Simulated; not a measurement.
# WS2/WS2 (multilayer of trigonal-prismatic sheets): band gap by G0W0 on PBE, part 2 of 2

How far does one-shot GW move the PBE gap of WS2/WS2 (multilayer of trigonal-prismatic sheets)?

PBE, then G0W0 on it, plane waves, PAW. Known limits of the many-body steps: not at the basis limit; coarse mesh for a sheet; no spin-orbit coupling.

So far. Step 3 (The PBE band structure): The gap is indirect, with the least direct gap 0.53 eV higher.

## Step 4: One-shot GW

G0W0 replaces the xc potential by the self-energy, built once from these orbitals. Only a window of levels is corrected, while the sums run over the empty bands that the input names.

This step: G0W0 on PBE, plane waves, PAW.

Contents of input.yaml:

```yaml
crystal:
  lattice:
    - [3.1568945706, 0.0, 0.0]
    - [-1.5784472853, 2.7339508952, 0.0]
    - [0.0, 0.0, 41.7]
  atoms:
    - { symbol: W, position: [0.3333333333, 0.6666666667, 0.4270641574] }
    - { symbol: S, position: [0.6666666667, 0.3333333333, 0.4648241863] }
    - { symbol: S, position: [0.6666666667, 0.3333333333, 0.3892596599] }
    - { symbol: W, position: [0.6666666667, 0.3333333333, 0.5729358426] }
    - { symbol: S, position: [0.3333333333, 0.6666666667, 0.6107403401] }
    - { symbol: S, position: [0.3333333333, 0.6666666667, 0.5351758137] }
  periodic: [true, true, false]
kpoints:
  mp_grid: { grid: [9, 9, 1] }
hamiltonian:
  xc: pbe
scf:
  occupations: { method: fixed }
  convergence: { dr2_threshold: 1.0e-10 }
gw:
  n_empty_bands: 478
  ecut_chi: 70.0
  qp_bands: [v2, c2]
  qp_kpoints: band_edges
  screening: { model: contour_deformation }
```

The run is started by

```console
$ dft run input.yaml --threads 3 --pin off --max-ram 92160MiB --backend cuda --events-out ev --progress --plain --runs-dir out --devices 1 --max-vram 13GiB
```

Numbers of over 12 decimals in the logs are rounded to 6 here.

The log of the run:

```text
GPUs: using 1 of 1 available (devices: 1).
[...]
GPU FFT provider: cuFFT
GPU libraries: cuBLAS 13.8.2, cuFFT 12.4.0, cuSOLVER 12.3.4
Crystal: 6 atoms, lattice volume = 359.904 Å³
Basis set: ecut = 420 eV, 6919 PW (Γ)
Bands: 32, of which v1, the nominal top of the filled ones, is band 26 counted from 1 (25 counted from 0)
Symmetry: 12 space group operations
[...]
k-points: 12 of 81
[...]
GPU buffer pool allocated for 165888 grid points (all kernels)
[...]
SCF iter   1: F=—  HF=-24382.775609 eV  |F-HF|=—  |Δ(HF+E_count)|=         —  Δρ=3.01e-3  dr2=4.14e-2  ethr=1.77e-3  ⟨swp⟩=7.3  Hψ=2330  notcnv=0  defer=39
[...]
SCF iter  10: F=-24382.787278 eV  HF=-24382.787278 eV  |F-HF|=2.91e-11  |Δ(HF+E_count)|=  2.00e-10  Δρ=7.52e-8  dr2=2.89e-11  ethr=1.00e-12  ⟨swp⟩=11.4  Hψ=2606  notcnv=0
SCF 1 converged in 10 iterations: F = -24382.787278 eV  dr2 = 2.89e-11
[...]
NSCF: frozen V_eff on 12 k-points, pencils in batches of 32, up to order 128
the band table was solved once the SCF had ended and its energy, with any forces and stress, was formed, with the checks that follow a solve (2271 applications of the Hamiltonian). They found nothing against the state; the energy, forces and stress were not computed again (output.eigenvalues in the input reference)
[...]
G₀W₀ screening: q 1/12
[... further progress lines ...]
[...]
SCF converged after 10 iterations
Free energy (F): -24382.787278 eV
[...]
Internal energy: -24382.787278 eV  (E = F + TS)
E sigma→0 (E₀):  -24382.787278 eV
Fermi energy:    -5.267313 eV
[...]
--- Band table (eV; the first three rows and the last of 12) ---
  k-point 0: bands = [... 22 lower, -7.2442, -7.2442, -6.0164, -5.2673, -2.7691, -2.7691, -2.7512, -2.7512, ... 2 higher]
  k-point 1: bands = [... 22 lower, -7.2042, -6.8468, -6.0623, -5.5708, -3.0848, -2.9699, -2.8926, -2.8685, ... 2 higher]
  k-point 2: bands = [... 22 lower, -7.4624, -7.0664, -6.4544, -6.3828, -3.5744, -3.1540, -3.1478, -3.0085, ... 2 higher]
  k-point 11: bands = [... 22 lower, -8.0860, -8.0860, -5.7601, -5.6401, -3.7611, -3.7611, -2.7675, -2.0926, ... 2 higher]
--- G₀W₀: contour deformation, 7 samples at zero and on the imaginary axis and 2 off it, 81 q-points, 478 empty bands' worth ---
  eigenvalues of the whole cell's RPA ε∞ on this k-mesh (on a slab, of 1 + 4πα/V) = 1.2414, 4.7505, 4.7505; static W/v taken at q = 0 is 0.384832
  gw.qp_kpoints: band_edges: 9 of 12 stored k-points solved, in 1 pass; an edge of the gap read off the rows below is read off those points alone
    valence top: of the k-points left out ik 8 came nearest to being solved in a further pass, in band 26 (counted from 1, as in the quasiparticle table): it holds the edge there only if its correction is more favourable than any solved in that band by at least 0.944 eV; those differ by 0.084 eV
    conduction bottom: of the k-points left out ik 3 came nearest to being solved in a further pass, in band 27 (counted from 1, as in the quasiparticle table): it holds the edge there only if its correction is more favourable than any solved in that band by at least 0.541 eV; those differ by 0.165 eV
    ik  band        ε_KS         Σx   Σc(E_QP)       V_xc       Z   E_QP_lin       E_QP  E_QP is
     0    25     -6.0164   -18.2356     1.0433   -17.0178  0.7450    -6.1914    -6.1909  root
     0    26     -5.2673   -19.1155     0.7732   -18.2685  0.7503    -5.3412    -5.3411  root
     0    27     -2.7691   -13.8087    -3.9029   -18.3831  0.7476    -2.0871    -2.0975  root
     0    28     -2.7691   -13.8087    -3.9029   -18.3831  0.7476    -2.0871    -2.0975  root
     1    25     -6.0623   -18.5661     1.0886   -17.3181  0.7443    -6.2222    -6.2217  root
     1    26     -5.5708   -19.1627     0.9220   -18.1548  0.7486    -5.6567    -5.6566  root
     1    27     -3.0848   -13.4371    -3.6868   -17.7056  0.7443    -2.4953    -2.5031  root
     1    28     -2.9699   -13.4698    -3.7599   -17.8395  0.7441    -2.3513    -2.3602  root
     2    25     -6.4544   -18.9800     1.2745   -17.5607  0.7404    -6.5996    -6.5992  root
     2    26     -6.3828   -19.0584     1.2510   -17.6731  0.7419    -6.5173    -6.5170  root
     2    27     -3.5744   -13.0991    -3.6110   -17.2338  0.7531    -3.0452    -3.0507  root
     2    28     -3.1540   -13.3824    -3.7470   -17.6972  0.7469    -2.5789    -2.5863  root
     5    25     -6.2694   -19.0612     1.2077   -17.7127  0.7417    -6.4107    -6.4103  root
     5    26     -6.1229   -19.1939     1.1479   -17.9346  0.7442    -6.2345    -6.2342  root
     5    27     -3.6049   -13.1622    -3.5090   -17.2033  0.7528    -3.0673    -3.0728  root
     5    28     -3.2486   -13.4788    -3.6744   -17.7395  0.7475    -2.6547    -2.6623  root
     6    25     -6.6458   -19.3845     1.4175   -17.8303  0.7386    -6.7830    -6.7826  root
     6    26     -6.6020   -19.4322     1.3876   -17.9114  0.7388    -6.7355    -6.7352  root
     6    27     -3.8172   -13.2977    -3.5187   -17.3337  0.7556    -3.2951    -3.3000  root
     6    28     -3.3884   -13.7772    -3.7207   -18.0770  0.7488    -2.8022    -2.8094  root
     7    25     -6.5377   -18.8850     1.4556   -17.2535  0.7440    -6.7143    -6.7137  root
     7    26     -6.4618   -19.0786     1.3904   -17.5305  0.7441    -6.6200    -6.6195  root
     7    27     -3.3406   -14.1860    -3.8357   -18.5791  0.7488    -2.7765    -2.7832  root
     7    28     -2.9916   -14.7977    -3.9665   -19.3647  0.7414    -2.3821    -2.3911  root
     9    25     -6.4745   -19.2640     1.2657   -17.8717  0.7413    -6.6014    -6.6011  root
     9    26     -6.4529   -19.3103     1.2795   -17.9080  0.7417    -6.5761    -6.5758  root
     9    27     -3.6615   -13.4852    -3.5476   -17.5391  0.7556    -3.1503    -3.1552  root
     9    28     -3.1517   -13.8228    -3.7089   -18.0868  0.7478    -2.5895    -2.5965  root
    10    25     -6.1372   -18.6519     0.9274   -17.5940  0.7478    -6.2680    -6.2678  root
    10    26     -6.0217   -18.9165     0.8834   -17.9267  0.7482    -6.1283    -6.1280  root
    10    27     -3.3315   -15.5590    -3.7097   -19.8498  0.7451    -2.7433    -2.7505  root
    10    28     -3.2193   -15.8376    -3.7616   -20.1992  0.7431    -2.6113    -2.6193  root
    11    25     -5.7601   -18.6546     0.5991   -17.9522  0.7509    -5.8635    -5.8633  root
    11    26     -5.6401   -18.9259     0.5540   -18.2969  0.7509    -5.7151    -5.7150  root
    11    27     -3.7611   -15.8558    -3.4822   -19.9273  0.7511    -3.1655    -3.1718  root
    11    28     -3.7611   -15.8558    -3.4822   -19.9273  0.7511    -3.1655    -3.1718  root
```

Wall time 60 s (1 × NVIDIA H100 80GB HBM3 (shared by 6 runs) with 3 threads of AMD EPYC 7R13 (Zen 3), shared host); peak memory 2.4 GiB; 1.7 min of CPU time.

Numbers from this step:

* bands summed: 504
* plane waves in the screening matrix: 477
* q-points in the mesh: 81
* G0W0 gap on the mesh: 2.041 eV
* k of the valence top: 0, 0, 0
* k of the conduction bottom: 0.1111, 0.2222, 0
* starting gap on the mesh: 1.450 eV
* Z at the valence top: 0.7503
* Z at the conduction bottom: 0.7556
* least direct G0W0 gap on the computed points: 2.543 eV

The gap on the mesh goes from 1.45 eV to 2.04 eV, a correction of +0.59 eV. Between the two edge states, bare exchange in place of the xc potential would open the gap by 4.88 eV, and correlation takes back 4.29 eV. The start differs from the 1.35 eV found before because this mesh misses an edge.

Limits: finite bands, cutoff and mesh; coarse mesh for a sheet; no spin-orbit coupling. v1 is the top filled band, c1 the lowest empty one. The levels before and after the correction (eV, zero at the valence-band top of each column):

|  | conduction bottom | valence top |
| --- | --- | --- |
| Kohn-Sham | 1.45 | 0.00 |
| G0W0 | 2.04 | 0.00 |

|  | level | occupation | energy (eV) |
| --- | --- | --- | --- |
| Kohn-Sham | Γ v2 | 2 | -0.749 |
| Kohn-Sham | Γ v1 | 2 | 0.000 |
| Kohn-Sham | Γ c1-c2 | 0 | 2.498 |
| Kohn-Sham | (0.111 0.222 0) v2 | 2 | -1.379 |
| Kohn-Sham | (0.111 0.222 0) v1 | 2 | -1.335 |
| Kohn-Sham | (0.111 0.222 0) c1 | 0 | 1.450 |
| Kohn-Sham | (0.111 0.222 0) c2 | 0 | 1.879 |
| G0W0 | Γ v2 | 2 | -0.850 |
| G0W0 | Γ v1 | 2 | 0.000 |
| G0W0 | Γ c1-c2 | 0 | 3.244 |
| G0W0 | (0.111 0.222 0) v2 | 2 | -1.441 |
| G0W0 | (0.111 0.222 0) v1 | 2 | -1.394 |
| G0W0 | (0.111 0.222 0) c1 | 0 | 2.041 |
| G0W0 | (0.111 0.222 0) c2 | 0 | 2.532 |

How the two edges are built up, in eV (the quasiparticle level is the starting level plus Σx plus Σc less Vxc):

| run | edge | start | Σx | Σc | Vxc | Z | QP |
| --- | --- | --- | --- | --- | --- | --- | --- |
| G0W0 | valence top | -5.27 | -19.12 | 0.77 | -18.27 | 0.75 | -5.34 |
| G0W0 | conduction bottom | -3.82 | -13.30 | -3.52 | -17.33 | 0.76 | -3.30 |

The mesh misses an edge: the PBE gap is 1.45 eV on it and 1.35 eV over path and its own mesh together. Taking the shift of +0.59 eV as rigid gives 1.94 eV for the zone.

## Step 5: What spin-orbit coupling does to the gap

Spin-orbit coupling can split or shift the edges; a non-collinear run measures by how much.

This step: DFT, PBE with spin-orbit coupling, plane waves, PAW.

input.yaml, the sections that differ from step 4:

```yaml
kpoints:
  mp_grid: { grid: [9, 9, 1] }
  band_path:
    path:
      - [0.0, 0.0, 0.0]
      - [0.5, 0.0, 0.0]
      - [0.3333333333, 0.3333333333, 0.0]
      - [0.1666666667, 0.1666666667, 0.0]
    npoints: 1
scf:
  occupations: { method: fixed }
  n_extra_bands: 12
magnetization:
  noncollinear: true
  spin_orbit: true
output:
  eigenvalues: true
  forces: true
  stress: true
# crystal, hamiltonian: as in step 4
# gw: removed
```

The log of the run:

```text
[...]
GPUs: using 1 of 1 available (devices: 1).
[...]
non-collinear run that drives no moment, with spin-orbit: no starting moment large enough to seed its density (crystal.atoms[].spin), no starting occupations that ask for one, no magnetisation constraint and no magnetic field, so the semilocal B_xc is pinned to zero
[...]
GPU FFT provider: cuFFT
GPU libraries: cuBLAS 13.8.2, cuFFT 12.4.0, cuSOLVER 12.3.4
Crystal: 6 atoms, lattice volume = 359.904 Å³
Basis set: ecut = 420 eV, 6919 PW (Γ), exchange–correlation on 48×48×576 points (8 copies of the dense FFT grid, shifted against one another)
Bands: 64, of which v1, the nominal top of the filled ones, is band 52 counted from 1 (51 counted from 0)
Symmetry: 12 space group operations + 12 with time reversal
[...]
k-points: 12 of 81
Projection manifold: j_resolved (fully-relativistic pseudo-atomic orbitals)
[...]
GPU buffer pool allocated for 165888 grid points (all kernels)
[...]
SCF iter   1: F=—  HF=-24432.767266 eV  |F-HF|=—  |Δ(HF+E_count)|=         —  Δρ=2.53e-2  dr2=2.53e0  dr2_m=0.00e0 (ungated)  ethr=3.10e-3  |M|=0.00e0 ∫|m|=0.00e0 μB  |m|>n=0.0e0 m-floor=0.0e0 τ_xc=0.0e0  β_m=0.30  ⟨swp⟩=7.0  Hψ=2314  notcnv=0  defer=80
[...]
spin=Noncollinear: Resta preconditioning applied to the charge; magnetization (m_x, m_y, m_z) channels mix plain (no charge-response kernel on spin).
[...]
Absolute magnetization: 0.0000 μB (∫|m|)
  site 0: m = (+0.0000, +0.0000, +0.0000) μB, |m| = 0.0000 μB  (R = 0.99 Å)
  site 1: m = (+0.0000, +0.0000, +0.0000) μB, |m| = 0.0000 μB  (R = 0.99 Å)
  site 2: m = (+0.0000, +0.0000, +0.0000) μB, |m| = 0.0000 μB  (R = 0.99 Å)
  site 3: m = (+0.0000, +0.0000, +0.0000) μB, |m| = 0.0000 μB  (R = 0.99 Å)
  site 4: m = (+0.0000, +0.0000, +0.0000) μB, |m| = 0.0000 μB  (R = 0.99 Å)
  site 5: m = (+0.0000, +0.0000, +0.0000) μB, |m| = 0.0000 μB  (R = 0.99 Å)
Free energy (F): -24431.999653 eV
[...]
Internal energy: -24431.999653 eV  (E = F + TS)
E sigma→0 (E₀):  -24431.999653 eV
Fermi energy:    -5.247236 eV
[...]
--- Forces (eV/Å), atoms counted from 1 ---
  atom   1  W      0.00000000     0.00000000    -0.08605431
  atom   2  S      0.00000000    -0.00000000    -0.02448442
  atom   3  S      0.00000000    -0.00000000    -0.11174495
  atom   4  W      0.00000000    -0.00000000     0.08605431
  atom   5  S      0.00000000     0.00000000     0.11174495
  atom   6  S      0.00000000     0.00000000     0.02448442
  max |Σ_I F_I| component: 2.78e-17 eV/Å
--- 2D stress c σ (N/m, compression-positive) ---
        4.185335       0.000000       0.000000
        0.000000       4.185335       0.000000
        0.000000       0.000000       0.000000
  P = ½ c Tr σ = 4.1853 N/m
--- Band table (eV; the first three rows and the last of 12) ---
  k-point 0: bands = [... 48 lower, -5.9816, -5.9816, -5.2472, -5.2472, -2.8461, -2.8461, -2.8409, -2.8409, ... 8 higher]
  k-point 1: bands = [... 48 lower, -6.0363, -6.0363, -5.5536, -5.5536, -3.1560, -3.1560, -3.0673, -3.0673, ... 8 higher]
  k-point 2: bands = [... 48 lower, -6.4328, -6.4328, -6.3618, -6.3618, -3.6166, -3.6166, -3.2667, -3.2667, ... 8 higher]
  k-point 11: bands = [... 48 lower, -5.9099, -5.9099, -5.4747, -5.4747, -3.8061, -3.8061, -3.7669, -3.7669, ... 8 higher]
[key lines of the parts left out:]
SCF converged after 9 iterations
Magnetization: |M| = 0.0000 μB,  M = (+0.0000, +0.0000, +0.0000) μB
```

It took 16 s on 1 × NVIDIA H100 80GB HBM3 (shared by 6 runs) with 3 threads; peak memory 1.1 GiB.

Numbers from this step:

| Quantity | Value |
| --- | --- |
| gap | 1.290 eV |
| valence top at | Γ |
| conduction bottom at | k = (0.167, 0.167, 0.000) |
| least direct gap | 1.669 eV |
| cell height | 41.7 Å |
| thickness between outer atoms | 9.236 Å |
| ionisation potential (top face) | 5.247 eV |
| electron affinity (top face) | 3.957 eV |

The gap stands −0.06 eV against PBE.

With spin-orbit coupling the PBE gap goes from 1.353 eV to 1.290 eV, a change of −0.064 eV, read at the same corners and edge points and on the mesh. Added to the G0W0 gap, 1.945 eV (2.041 eV on the mesh, less 0.097 eV for edges off it), it gives 1.881 eV.

## Step 6: Results

```json
{
 "PBE gap": "1.35 eV, indirect",
 "G0W0 gap on the mesh": "2.04 eV, from k = Γ to k = (0.111, 0.222, 0.000)",
 "G0W0 gap over the zone (rigid shift)": "1.94 eV",
 "with the spin-orbit change": "1.88 eV",
 "GW settings": "9×9×1 mesh, 478 empty bands, screening to 70 eV",
 "known limits": "not at the basis limit; coarse mesh for a sheet"
}
```

G0W0 changes the gap by +0.59 eV, from 1.45 eV to 2.04 eV on the mesh: the valence edge shifts by −0.07 eV and the conduction edge by +0.52 eV on the run's own scale; in a sheet such absolute shifts are far from their band limit. Z is 0.75 and 0.76 at the edges, as usual for well-defined quasiparticles. The GW step took 60 s, about 6.6 times the 9.2 s of the PBE step. The run is at finite bands, cutoff and mesh; with a second rung (217 bands and 38 eV gave 2.00 eV, 504 bands and 70 eV 2.04 eV), a line in one over the bands estimates the limit at 2.07 eV on this mesh. The mesh in the plane is coarse for a sheet; gap and any exciton binding can still move on denser ones.

[Paths, hosts, dates, memory and timing lines, banners, echoed tables and standing remarks are left out of the program output.]

[Logs are printed without paths, hosts, clocks, repeated set-up lines and the standing remarks that a program may print on its own settings, such as how far it seeks lower states.]

[Runs of the session that timed out or met a known fault of the program may be left out.]

[Cells called generated may have been cut or substituted from an entry of the Crystallography Open Database or the Materials Project.]

[Hosts, paths, dates, database ids (printed as entryN), source tags and the programs' standing remarks are cut or masked in the printed files.]
